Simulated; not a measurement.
# LaBi (honeycomb monolayer): band edges against the vacuum level, part 2 of 2

Wanted: ionisation potential and electron affinity of LaBi (honeycomb monolayer) from density functionals and G0W0.

Density functionals and G0W0, plane waves, PAW, Coulomb interaction cut off across the vacuum. Known limits of the many-body steps: not at the basis limit; f levels unsure; coarse mesh for a sheet; no spin-orbit coupling.

So far. Step 4 (PBE0, 3×3×1 mesh): The gap stands +1.32 eV against PBE, and the valence top moves to (0.500, 0.000, 0.000). Step 5 (G0W0@PBE, 141 bands, 3×3×1 mesh): The gap on the mesh goes from 1.28 eV to 2.55 eV, a correction of +1.27 eV. Between the two edge states, bare exchange in place of the xc potential would open the gap by 6.33 eV, and correlation takes back 5.06 eV.

### 6. G0W0@PBE, 375 bands, 3×3×1 mesh

Level of this step: G0W0 on PBE, plane waves, PAW.

Bands and screening cutoff are moved together, since each hides the error of the other.

input.yaml reads:

```yaml
crystal:
  lattice:
    - [5.4052815204, 0.0, 0.0]
    - [-2.7026407602, 4.6811111113, 0.0]
    - [0.0, 0.0, 23.2]
  atoms:
    - { symbol: La, position: [0.3333333333, 0.6666666667, 0.4995783289] }
    - { symbol: Bi, position: [0.6666666667, 0.3333333333, 0.5004216711] }
  periodic: [true, true, false]
kpoints:
  mp_grid: { grid: [3, 3, 1] }
hamiltonian:
  xc: pbe
scf:
  occupations: { method: fixed }
gw:
  n_empty_bands: 362
  ecut_chi: 42.0
  qp_bands: [v2, c2]
  qp_kpoints: band_edges
  screening: { model: contour_deformation }
```

Launch:

```sh
$ dft run input.yaml --threads 4 --pin off --max-ram 13824MiB --backend cpu --events-out ev --progress --plain --runs-dir out
```

Numbers of over 12 decimals in the logs are rounded to 6 here.

Log:

```text
[...]
Crystal: 2 atoms, lattice volume = 587.023 Å³
Basis set: ecut = 420 eV, 11447 PW (Γ)
Bands: 17, of which v1, the nominal top of the filled ones, is band 13 counted from 1 (12 counted from 0)
Symmetry: 6 space group operations
[...]
k-points: 3 of 9 (time reversal used)
[...]
1    15     -2.3494   -19.6000    -9.2190   -33.0570  0.5133     0.8428     1.8885  root ?
     2    12     -4.4443   -12.1121     0.8521   -10.7189  0.6903    -5.0010    -4.9854  root
     2    13     -4.0227   -13.5749     1.0621   -12.0240  0.7112    -4.5224    -4.5114  root
     2    14     -2.4401    -7.8548    -3.7869   -12.5284  0.6805    -1.4974    -1.5534  root
     2    15     -2.4207    -7.9789    -3.9637   -12.8743  0.6748    -1.4226    -1.4890  root
[key lines of the parts left out:]
SCF converged after 8 iterations
Free energy (F): -18646.610167 eV
Fermi energy:    -4.022652 eV
```

Wall time 62 s (4 threads of Arm Neoverse V1, shared host); peak memory 3.5 GiB.

Numbers from this step:

| Quantity | Value |
| --- | --- |
| bands summed | 375 |
| plane waves in the screening matrix | 355 |
| G0W0 gap on the mesh | 2.627 eV |
| k of the valence top | 0.3333, 0.3333, 0 |
| k of the conduction bottom | 0, 0, 0 |
| starting gap on the mesh | 1.284 eV |
| least direct G0W0 gap on the computed points | 2.816 eV |

Against the run with 3×3×1 mesh, 128 empty bands, screening to 21 eV, the gap moves by +0.08 eV.

### 7. G0W0@PBE, 793 bands, 3×3×1 mesh

Edit input.yaml of step 6 so:

```diff
@@ -15,5 +15,6 @@
   occupations: { method: fixed }
+  convergence: { dr2_threshold: 1.0e-10 }
 gw:
-  n_empty_bands: 362
-  ecut_chi: 42.0
+  n_empty_bands: 780
+  ecut_chi: 70.0
   qp_bands: [v2, c2]
```

Log:

```text
[...]
Crystal: 2 atoms, lattice volume = 587.023 Å³
Basis set: ecut = 420 eV, 11447 PW (Γ)
Bands: 17, of which v1, the nominal top of the filled ones, is band 13 counted from 1 (12 counted from 0)
Symmetry: 6 space group operations
[...]
k-points: 3 of 9 (time reversal used)
[...]
1    15     -2.3492   -19.5998   -11.6714   -33.0567  0.4988     0.3853    -0.5638  root ?
     2    12     -4.4441   -12.1120     0.7033   -10.7188  0.6886    -5.1606    -5.1339  root
     2    13     -4.0225   -13.5748     0.8830   -12.0239  0.7085    -4.7120    -4.6905  root
     2    14     -2.4400    -7.8531    -3.9457   -12.5263  0.6766    -1.6773    -1.7125  root
     2    15     -2.4205    -7.9805    -4.1225   -12.8760  0.6706    -1.6049    -1.6475  root
[key lines of the parts left out:]
SCF converged after 10 iterations
Free energy (F): -18646.610167 eV
Fermi energy:    -4.022483 eV
```

Run time: 5 min. Hardware: 4 threads; peak memory 8.5 GiB.

This step gave:

* bands summed: 793
* plane waves in the screening matrix: 799
* G0W0 gap on the mesh: 2.703 eV
* k of the valence top: 0.3333, 0.3333, 0
* k of the conduction bottom: 0, 0, 0
* starting gap on the mesh: 1.284 eV
* least direct G0W0 gap on the computed points: 2.853 eV

Against the run with 3×3×1 mesh, 362 empty bands, screening to 42 eV, the gap moves by +0.08 eV.

### 8. G0W0@PBE, 1447 bands, 3×3×1 mesh

Edit input.yaml of step 7 so:

```diff
@@ -15,6 +15,5 @@
   occupations: { method: fixed }
-  convergence: { dr2_threshold: 1.0e-10 }
 gw:
-  n_empty_bands: 780
-  ecut_chi: 70.0
+  n_empty_bands: 1434
+  ecut_chi: 105.0
   qp_bands: [v2, c2]
```

Log:

```text
[...]
Crystal: 2 atoms, lattice volume = 587.023 Å³
Basis set: ecut = 420 eV, 11447 PW (Γ)
Bands: 17, of which v1, the nominal top of the filled ones, is band 13 counted from 1 (12 counted from 0)
Symmetry: 6 space group operations
[...]
k-points: 3 of 9 (time reversal used)
[...]
1    15     -2.3494   -19.6000    -9.6440   -33.0570  0.4897     0.1285     1.4635  root ?
     2    12     -4.4443   -12.1121     0.6169   -10.7189  0.6880    -5.2557    -5.2206  root
     2    13     -4.0227   -13.5749     0.7735   -12.0240  0.7075    -4.8308    -4.8001  root
     2    14     -2.4401    -7.8548    -4.0448   -12.5284  0.6740    -1.7857    -1.8113  root
     2    15     -2.4207    -7.9789    -4.2214   -12.8743  0.6678    -1.7153    -1.7467  root
[key lines of the parts left out:]
SCF converged after 8 iterations
Free energy (F): -18646.610167 eV
Fermi energy:    -4.022652 eV
```

Run time: 14 min. Hardware: 4 threads; peak memory 7.4 GiB; 57 min of CPU time.

This step gave:

| Item | Value |
| --- | --- |
| bands summed | 1447 |
| plane waves in the screening matrix | 1449 |
| G0W0 gap on the mesh | 2.753 eV |
| k of the valence top | 0.3333, 0.3333, 0 |
| k of the conduction bottom | 0, 0, 0 |
| starting gap on the mesh | 1.284 eV |
| least direct G0W0 gap on the computed points | 2.878 eV |

Against the run with 3×3×1 mesh, 780 empty bands, screening to 70 eV, the gap moves by +0.05 eV.

### 9. Edges on one scale

Energies in eV below the vacuum level of the top face. Times are wall times on 4 threads of Arm Neoverse V1, shared host, good to a factor of about two.

| level | mesh | ionisation potential | electron affinity | difference | time |
| --- | --- | --- | --- | --- | --- |
| PBE | 3×3×1 | 4.03 | 2.77 | 1.27 | 5.2 s |
| HSE06 | 3×3×1 | 4.47 | 2.54 | 1.93 | 61 s |
| PBE0 | 3×3×1 | 4.79 | 2.20 | 2.58 | 58 s |
| G0W0@PBE, 141 bands | 3×3×1 | 4.29 | 1.74 | 2.55 | 13 s |
| G0W0@PBE, 375 bands | 3×3×1 | 4.54 | 1.91 | 2.63 | 62 s |
| G0W0@PBE, 793 bands | 3×3×1 | 4.72 | 2.02 | 2.70 | 5 min |
| G0W0@PBE, 1447 bands | 3×3×1 | 4.83 | 2.07 | 2.75 | 14 min |

### 10. Results

| Property | Result |
| --- | --- |
| PBE | IP 4.03 eV, EA 2.77 eV |
| HSE06 | IP 4.47 eV, EA 2.54 eV |
| PBE0 | IP 4.79 eV, EA 2.20 eV |
| G0W0@PBE, 1447 bands (short of the band limit) | IP 4.83 eV, EA 2.07 eV |
| estimated G0W0 limit | IP 4.96 eV, EA 2.15 eV |
| known limits | not at the basis limit; f levels unsure; coarse mesh for a sheet; no spin-orbit coupling |

What this shows: From 141 to 1447 bands the ionisation potential grows by +0.54 eV while the gap changes by +0.20 eV. A line in one over the bands estimates limits of 4.96 eV and 2.15 eV; the pair below gives 4.88 eV for the first, so the estimate is still climbing and is likely low. The sheet has a dipole: the vacuum levels of its two faces differ (by 0.06 eV in one of the runs), so the bottom face's values shift. Absolute G0W0 levels, the valence edge above all, usually converge more slowly with bands than the gap, and all values hold for this one mesh. Where an edge is built on 6p states of lead, bismuth or thallium, scalar-relativistic gaps usually stand too wide, by a few tenths to over one eV. Empty 4f levels lie among the conduction bands. Their place in the start is unsure; it enters the screening, and the edge itself where they lie low. The mesh in the plane is coarse for a sheet; gap and any exciton binding can still move on denser ones. The many-body steps are scalar-relativistic: spin-orbit coupling is not in them.

[Paths, hosts, dates, memory and timing lines, banners, echoed tables and standing remarks are left out of the program output.]

[Logs are printed without paths, hosts, clocks, repeated set-up lines and the standing remarks that a program may print on its own settings, such as how far it seeks lower states.]

[Runs of the session that timed out or met a known fault of the program may be left out.]

[Cells called generated may have been cut or substituted from an entry of the Crystallography Open Database or the Materials Project.]

[Hosts, paths, dates, database ids (printed as entryN), source tags and the programs' standing remarks are cut or masked in the printed files.]
